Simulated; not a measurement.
**Resistivity from frozen vibrations: Cu(111) with 4 thermally displaced layers, 2x2**

Wanted: the phonon-limited resistivity of Cu at 80 K by the Landauer route. The measured value for the pure metal at this temperature is 0.215 µΩ cm (CRC Handbook of Chemistry and Physics, 84th ed., 2003, Electrical Resistivity of Pure Metals).

Main program and level: unnamed code; plane-wave DFT, PBE, PAW files; ballistic transport by layer matching (Landauer), zero bias; PAW set soft_1.

### 1. The structure

The cell holds 40 atoms: 40 Cu. Its edges and angles: a = 5.112 Å, b = 5.112 Å, c = 20.923 Å, α = 93.5°, β = 86.5°, γ = 120.0°. It derives from Cu. Regions: lead, 24 atoms (24 Cu); scattering region, 16 atoms (16 Cu). The structure is stacked along c, and the current runs across the ab planes.

### 2. With 4 displaced layers

Each atom of 4 layers is moved at random, by amounts drawn from a normal law 0.0473 Å wide in each direction from the Debye model (343 K) at 80 K. The layers about the cell's end stay perfect and serve as the lead. Disorder leaves little or no symmetry, which makes such runs dear. Energies from -0.05 to 0.05 eV in steps of 0.05 eV are too few for the program's thermal sum, so it prints no conductance; for a metal the transmission near the Fermi level serves, at a fraction of the cost.

File input.yaml:

```yaml
crystal:
  lattice:
    - [5.1123254594, 0.0, 0.0]
    - [-2.5561627297, 4.4274037203, 0.0]
    - [1.2780813649, -0.73790062, 20.8709812911]
  atoms:
    - { symbol: Cu, position: [0.9916666667, 0.0083333333, 0.05] }
    - { symbol: Cu, position: [0.9916666667, 0.5083333333, 0.05] }
    - { symbol: Cu, position: [0.4916666667, 0.0083333333, 0.05] }
    - { symbol: Cu, position: [0.4916666667, 0.5083333333, 0.05] }
    - { symbol: Cu, position: [0.1416666667, 0.3583333333, 0.15] }
    - { symbol: Cu, position: [0.1416666667, 0.8583333333, 0.15] }
    - { symbol: Cu, position: [0.6416666667, 0.3583333333, 0.15] }
    - { symbol: Cu, position: [0.6416666667, 0.8583333333, 0.15] }
    - { symbol: Cu, position: [0.2916666667, 0.2083333333, 0.25] }
    - { symbol: Cu, position: [0.2916666667, 0.7083333333, 0.25] }
    - { symbol: Cu, position: [0.7916666667, 0.2083333333, 0.25] }
    - { symbol: Cu, position: [0.7916666667, 0.7083333333, 0.25] }
    - { symbol: Cu, position: [0.9418825075, 0.0571631714, 0.3514522906] }
    - { symbol: Cu, position: [0.9396379816, 0.5527436551, 0.3508199914] }
    - { symbol: Cu, position: [0.4590670919, 0.0681917183, 0.3484041351] }
    - { symbol: Cu, position: [0.4266045125, 0.5516861045, 0.3500937152] }
    - { symbol: Cu, position: [0.0694432718, 0.4055235416, 0.4471746397] }
    - { symbol: Cu, position: [0.0820978912, 0.9023956204, 0.4492827241] }
    - { symbol: Cu, position: [0.6010983404, 0.4194292951, 0.4497085211] }
    - { symbol: Cu, position: [0.600628869, 0.9013552089, 0.4507971216] }
    - { symbol: Cu, position: [0.250814384, 0.2590573251, 0.548313962] }
    - { symbol: Cu, position: [0.2306036667, 0.7535234349, 0.5504993379] }
    - { symbol: Cu, position: [0.7312618784, 0.2560370524, 0.5496389244] }
    - { symbol: Cu, position: [0.7476867934, 0.760762368, 0.550805881] }
    - { symbol: Cu, position: [0.8846245108, 0.1072440588, 0.6517778262] }
    - { symbol: Cu, position: [0.8981907233, 0.5954460229, 0.6534331347] }
    - { symbol: Cu, position: [0.4082027958, 0.1167855587, 0.6505997077] }
    - { symbol: Cu, position: [0.3958126995, 0.6246605592, 0.6544452904] }
    - { symbol: Cu, position: [0.0416666667, 0.4583333333, 0.75] }
    - { symbol: Cu, position: [0.0416666667, 0.9583333333, 0.75] }
    - { symbol: Cu, position: [0.5416666667, 0.4583333333, 0.75] }
    - { symbol: Cu, position: [0.5416666667, 0.9583333333, 0.75] }
    - { symbol: Cu, position: [0.1916666667, 0.3083333333, 0.85] }
    - { symbol: Cu, position: [0.1916666667, 0.8083333333, 0.85] }
    - { symbol: Cu, position: [0.6916666667, 0.3083333333, 0.85] }
    - { symbol: Cu, position: [0.6916666667, 0.8083333333, 0.85] }
    - { symbol: Cu, position: [0.8416666667, 0.1583333333, 0.95] }
    - { symbol: Cu, position: [0.8416666667, 0.6583333333, 0.95] }
    - { symbol: Cu, position: [0.3416666667, 0.1583333333, 0.95] }
    - { symbol: Cu, position: [0.3416666667, 0.6583333333, 0.95] }
kpoints:
  mp_grid: { grid: [5, 5, 1] }
hamiltonian:
  xc: pbe
  pseudopotentials: { kind: paw, paw: { folder: soft_1 } }
scf:
  occupations: { method: fermi_dirac, width: 0.1 }
output:
  transmission:
    leads: [[0, 4]]
    kmesh: [10, 10]
    e_range: [-0.05, 0.05]
    de: 0.05
  write_potential: true
  write_density: true
  volumetric_format: npy
  elf: true
```

Started as:

```
$ dft run input.yaml --threads 8 --pin off --max-ram 15360MiB --backend cpu --events-out ev --progress --plain --runs-dir out
```

Numbers of over 12 decimals in the logs are rounded to 6 here.

Log:

```text
Engine: dft, x86_64-unknown-linux-gnu
Pseudopotentials: kind: paw
Pseudopotential: Cu, paw, valence charge 19, recommended cutoff 420 eV (normal), soft_1/Cu.paw
Functional definition: PBE
  parameter kappa = 0.804
  parameter beta = 0.066725
  exchange = pbe_x(kappa = kappa, mu = beta*pi^2/3)
  correlation = pbe_c(beta = beta)
Crystal: 40 atoms, lattice volume = 472.401 Å³
Basis set: ecut = 420 eV, 9295 PW (Γ)
Bands: 456, of which v1, the nominal top of the filled ones, is band 380 counted from 1 (379 counted from 0)
Symmetry: 1 space group operations
Space group: P1 (ITA 1), of the structure as read, at distance tolerance 7.8e-5 Å
k-points: 13 of 25 (time reversal used)
Non-local potential: Cu, projectors of the file, l = 0: 3, l = 1: 2, l = 2: 3, l = 3: 1
PAW form: soft (Blöchl's): semilocal exchange-correlation on the pseudo side does not see the compensation charge
PAW one-centre angular grid: Cu, 590 points (default); XC on 64 Gauss nodes
Initial density: superposition of atomic densities (chi_scale 0.1, normalization cell)
Initial wavefunctions: pseudopotential atomic-orbital guess
Functional: x = pbe(κ = 0.804, μ = 0.219515), c = pbe(β = 0.066725)
SCF iter   1: F=—  HF=-265043.588991 eV  |F-HF|=—  |Δ(HF+E_count)|=         —  Δρ=2.68e-1  dr2=2.03e2  ethr=3.10e-3  ⟨swp⟩=4.8  Hψ=18237  notcnv=0  defer=16
preconditioner: auto → Kerker (q_TF=auto, 2.953 Å⁻¹)  [metal: Δε(μ)=0.003 eV  Ē_g=9.108 eV  σ=0.100 eV  W_gap=0.01  n_scr=218 (ndim 8)  ℏωp=35.8 eV  f_vac=0.000  D(μ)=23.58/eV (n_scr^D=228)]
SCF iter   2: F=—  HF=-265013.327798 eV  |F-HF|=—  |Δ(HF+E_count)|=    3.03e1  Δρ=7.37e-2  dr2=2.00e1  ethr=3.10e-3  ⟨swp⟩=2.0  Hψ=10962  notcnv=0  defer=688
SCF iter   3: F=—  HF=-265007.967504 eV  |F-HF|=—  |Δ(HF+E_count)|=    5.36e0  Δρ=4.48e-2  dr2=7.57e0  ethr=2.63e-3  ⟨swp⟩=2.0  Hψ=7043  notcnv=0  defer=700
SCF iter   4: F=—  HF=-265006.588661 eV  |F-HF|=—  |Δ(HF+E_count)|=    1.38e0  Δρ=8.80e-3  dr2=2.21e-1  ethr=9.95e-4  ⟨swp⟩=2.2  Hψ=8205  notcnv=0  defer=700
SCF iter   5: F=—  HF=-265006.925479 eV  |F-HF|=—  |Δ(HF+E_count)|=   3.37e-1  Δρ=2.58e-3  dr2=2.11e-2  ethr=2.91e-5  ⟨swp⟩=2.0  Hψ=9954  notcnv=0  defer=714
SCF iter   6: F=—  HF=-265006.936493 eV  |F-HF|=—  |Δ(HF+E_count)|=   1.10e-2  Δρ=1.42e-3  dr2=7.15e-3  ethr=2.77e-6  ⟨swp⟩=2.0  Hψ=10152  notcnv=0  defer=714
SCF iter   7: F=—  HF=-265006.936174 eV  |F-HF|=—  |Δ(HF+E_count)|=   3.19e-4  Δρ=2.64e-4  dr2=2.59e-4  ethr=9.41e-7  ⟨swp⟩=2.0  Hψ=10123  notcnv=0  defer=714
SCF iter   8: F=—  HF=-265006.936229 eV  |F-HF|=—  |Δ(HF+E_count)|=   5.48e-5  Δρ=8.62e-5  dr2=2.83e-5  ethr=3.40e-8  ⟨swp⟩=1.1  Hψ=5212  notcnv=0  defer=714
SCF iter   9: F=—  HF=-265006.936179 eV  |F-HF|=—  |Δ(HF+E_count)|=   5.00e-5  Δρ=4.75e-5  dr2=1.10e-5  ethr=3.72e-9  ⟨swp⟩=2.0  Hψ=7686  notcnv=0  defer=714
SCF iter  10: F=—  HF=-265006.936178 eV  |F-HF|=—  |Δ(HF+E_count)|=   1.18e-6  Δρ=8.32e-6  dr2=4.38e-7  ethr=1.45e-9  ⟨swp⟩=2.0  Hψ=7663  notcnv=0  defer=714
SCF iter  11: F=-265006.936178 eV  HF=-265006.936178 eV  |F-HF|=6.01e-8  |Δ(HF+E_count)|=   1.03e-7  Δρ=1.95e-6  dr2=5.36e-8  ethr=1.32e-11  ⟨swp⟩=7.0  Hψ=20403  notcnv=0
SCF 1 converged in 11 iterations: F = -265006.936178 eV  dr2 = 5.36e-8
  greatest PAW one-centre occupation: 1.000 electrons in one spin orbital (limit 2), on the Cu atom at site 20 (counted from 0), in its partial waves of l = 0
transmission: 162 of 1560 steps passed
transmission: 324 of 1560 steps passed
[...]
transmission: 1560 of 1560 steps passed
SCF converged after 11 iterations
Free energy (F): -265006.936178 eV
Harris-Foulkes:  -265006.936178 eV  (|F-HF|=6.01e-8)
Internal energy: -265006.429630 eV  (E = F + TS)
E sigma→0 (E₀):  -265006.682904 eV
Entropy (-TS):   -0.506547 eV (-12.664 meV/atom)
Fermi energy:    16.339900 eV
--- Per-component energies (eV) ---
  E_band       = -14694.037127
  E_kinetic    = 10472.493338
  E_local      = -180378.735397  (includes V_loc(G=0)·N_el)
  E_nonlocal   = 35589.054808
  E_hartree    = 76416.562669
  E_xc         = -2761.427179
  E_vxc        = -3565.822069  (∫ρ·V_xc dr)
  E_paw        = -72593.563497  (= ΣΔE_a)
  E_vpaw       = -29644.204543  (= ΣTr[D̂ρ^β])
  E_aug_tail   = 0.041331  (compensation charges beyond the density's cutoff)
  E_ewald      = -131750.855704
  E_smearing   = -0.506547  (= −TS)
  E_closure    = -0.000000  (closes the sum)
  Σ components = -265006.936178   (vs F -265006.936178, Δ=0.00e0)
--- Band table (eV; the first three rows and the last of 13) ---
  k-point 0: bands = [... 376 lower, 16.2367, 16.6640, 16.6826, 16.6918, 16.7121, 17.0311, 17.0442, 17.2688, ... 72 higher]
  k-point 1: bands = [... 376 lower, 15.9618, 16.0591, 16.0941, 16.2605, 16.3973, 16.4402, 16.4683, 16.5471, ... 72 higher]
  k-point 2: bands = [... 376 lower, 16.1243, 16.1487, 16.1865, 16.2139, 16.2831, 16.3869, 16.5227, 16.6674, ... 72 higher]
  k-point 12: bands = [... 376 lower, 15.3350, 15.9985, 16.0740, 16.3104, 16.3365, 16.6146, 16.8484, 17.6147, ... 72 higher]
--- Transmission ---
  basis      : 199 plane waves across, 30 finite elements along
  points     : 52, standing for a mesh of 10 x 10
  energies   : 3 from -0.050000 to 0.050000 eV about the Fermi level, 0.050000 eV apart; the leads are filled to 0.000000 eV, and channels, transmission and decay are at 0.000000 eV
  crystal 0  : Cu4, at the sites [0, 4], period 2.0871 Å, over 12.52 Å; its Hamiltonian steps by up to 2.7 meV
    offset         : up to 0.0000 Å between an atom of the period and one for which it stands
    channels       : 3.210000e0 a spin
    conductance    : none, the energies end too early or step too widely for 300 K: set another output.transmission.e_range or a lower de, or, where they end at an eighth of basis.ecutwfc, a higher one
  junction   : crystal 0 to crystal 0, 0.70 to 19.48 Å
    transmission   : 3.179739e0 a spin
    conductance    : none, the energies end too early or step too widely for 300 K: set another output.transmission.e_range or a lower de, or, where they end at an eighth of basis.ecutwfc, a higher one
```

The job ended after 1.8 min (8 threads of Intel Xeon 6975P-C (Granite Rapids), shared host; peak memory 8.1 GiB).

In the SCF lines HF is the Harris–Foulkes energy and dr2 the Hartree energy of the density residual, in eV; the loop may stop once dr2 is under the threshold and the program's other checks hold. Hψ counts applications of the Hamiltonian.

Numbers from this step:

* free energy: -265006.9362 eV
* energy at zero smearing: -265006.6829 eV
* Fermi energy: 16.34 eV
* cell area: 22.63 Å²
* transmission per spin nearest the Fermi level: 3.180
* open channels per spin nearest the Fermi level: 3.21
* step of the lead's potential: 2.7 meV

Per spin. The transmission, zone mean stays at 3.18 for energy from -0.05 to 0.05 eV.

Per spin. The open channels, zone mean, lead stays at 3.21 for energy from -0.05 to 0.05 eV.

Transmission over k1 and k2. At 0.0000 eV from the Fermi level.

Values, 10 rows by 10 columns:
```
3.00 3.91 3.00 2.99 2.99 3.90 3.00 2.99 2.99 3.00
2.99 2.99 3.90 2.99 2.99 3.89 2.99 2.99 2.99 2.99
2.99 2.99 2.99 3.91 2.94 3.90 2.99 2.99 2.99 2.99
3.00 2.99 2.99 2.94 2.95 2.95 2.91 2.99 2.99 3.00
3.94 3.94 3.94 3.95 2.91 2.98 2.91 3.95 3.94 3.94
3.00 3.00 2.99 2.99 2.91 2.95 2.95 2.94 2.99 2.99
2.99 2.99 2.99 2.99 2.99 3.90 2.94 3.91 2.99 2.99
2.99 2.99 2.99 2.99 2.99 3.89 2.99 2.99 3.90 2.99
3.00 3.00 2.99 2.99 3.00 3.90 2.99 2.99 3.00 3.91
3.91 3.00 2.99 2.99 3.00 3.90 3.00 2.99 2.99 3.00
```
Columns: k1 (b1) from -0.5 to 0.4; rows upwards: k2 (b2) from -0.5 to 0.4.

Open channels over k1 and k2. At 0.0000 eV from the Fermi level.

Values, 10 rows by 10 columns:
```
3.00 4.00 3.00 3.00 3.00 4.00 3.00 3.00 3.00 3.00
3.00 3.00 4.00 3.00 3.00 4.00 3.00 3.00 3.00 3.00
3.00 3.00 3.00 4.00 3.00 4.00 3.00 3.00 3.00 3.00
3.00 3.00 3.00 3.00 3.00 3.00 3.00 3.00 3.00 3.00
4.00 4.00 4.00 4.00 3.00 3.00 3.00 4.00 4.00 4.00
3.00 3.00 3.00 3.00 3.00 3.00 3.00 3.00 3.00 3.00
3.00 3.00 3.00 3.00 3.00 4.00 3.00 4.00 3.00 3.00
3.00 3.00 3.00 3.00 3.00 4.00 3.00 3.00 4.00 3.00
3.00 3.00 3.00 3.00 3.00 4.00 3.00 3.00 3.00 4.00
4.00 3.00 3.00 3.00 3.00 4.00 3.00 3.00 3.00 3.00
```
Columns: k1 (b1) from -0.5 to 0.4; rows upwards: k2 (b2) from -0.5 to 0.4.

Valence density in the ca plane at fractional y = 0.552, with atoms of Cu within 0.2 Å of it. It is the smooth field of the valence electrons, not physical close to the nuclei.

Ten steps, logarithmic in the rise over the least value, from '0' (0 e/Å³) to '9' (47 e/Å³), each cell a mean:
```
00000000000169951000000000000267510012100000
00000000000148841000000000000379720000000000
01100012210013310011100000000257510000000000
01110013310000000023310000000023200111000000
00100012210000000134410011000000000255200000
00000001100012200023210001000000001366310000
00000000000146630001100000000011100255300000
00000000000169951000000000000146410012100000
00000000000158841000000000000268620000000000
01100012210024420000000000000256510000000000
01110013310001100012100000000023200121000000
00100012210000000123210011000000000255200000
00000001100013210023210011000000001366310000
00000000000147730011100000000123200255300000
```
Columns run along c (16.0 Å, from fractional 0.12 to 0.88 of the cell), rows up along a (5.1 Å). Atoms in or near the plane, at fractional coordinates: Cu at (0.35, 0.94), Cu at (0.35, 0.43), Cu at (0.65, 0.90).

Electrostatic potential energy in the ca plane at fractional y = 0.552, with atoms of Cu within 0.2 Å of it. With pseudopotentials it is smooth inside the atoms' cores, unlike the true potential.

Values in eV, 8 rows by 16 columns, each cell a mean:
```
 16  18  17  17 -20 -28  16  17  18  17   2 -37   9   8  17  16
 11  13   5   9   5  -1  11   8  17  16   8 -27  11  14  18  15
 11  13   3   6  16  16   2 -11  14  11  17  12  10 -19  14  16
 17  18  16  16  -5  -6  12   6  16  14  17  10   9 -29  11  16
 16  18  17  16 -21 -27  17  18  18  17   6 -30  11   8  17  16
 11  13   5   9   2  -4  14  14  17  16   9 -28  11  14  18  15
 11  13   3   6  15  15   4  -3  14  10  17  10  10 -19  14  16
 17  18  16  16  -7 -11  10   5  16  13  15   3   8 -29  11  16
```
Columns run along c (16.0 Å, from fractional 0.12 to 0.88 of the cell; values clipped at the 3rd and 97th percentile), rows up along a (5.1 Å). Atoms in or near the plane, at fractional coordinates: Cu at (0.35, 0.94), Cu at (0.35, 0.43), Cu at (0.65, 0.90).

ELF in the ca plane at fractional y = 0.552, with atoms of Cu within 0.2 Å of it. It is the smooth field of the valence electrons, not physical close to the nuclei.

Ten even steps from '0' (0.15) to '9' (0.62), each cell a mean:
```
22211112221019800221111111220013001000012111
11011100111003300221112112220038101211111111
00001100001000001100001111120002001211111101
00001100000110011000001100011000001000011111
10001100000111111000001100001100110000002111
21111100001000001000001100001111120011001111
22211111121001000110001111111000010000002111
22211112221019700221111111220000001000012111
11011100111005400222111111220014101211111111
00001100001000000100011111120001001211111101
00001100000110011000001100011000001000011111
10001100000111111000001000001111110000002111
21111100001000001000001100001111120011001111
22211111121002100100001100011000011000002111
```
Columns run along c (16.0 Å, from fractional 0.12 to 0.88 of the cell), rows up along a (5.1 Å). Atoms in or near the plane, at fractional coordinates: Cu at (0.35, 0.94), Cu at (0.35, 0.43), Cu at (0.65, 0.90).

Over the solved energies the transmission per spin lies between 3.18 and 3.18, out of 3.21 channels of the lead on average (up to 3.21).

(Continued in part 2 of 2.)

[Logs are printed without paths, hosts, clocks, repeated set-up lines and the standing remarks that a program may print on its own settings, such as how far it seeks lower states.]

[Hosts, paths, dates, database ids (printed as entryN), source tags and the programs' standing remarks are cut or masked in the printed files.]
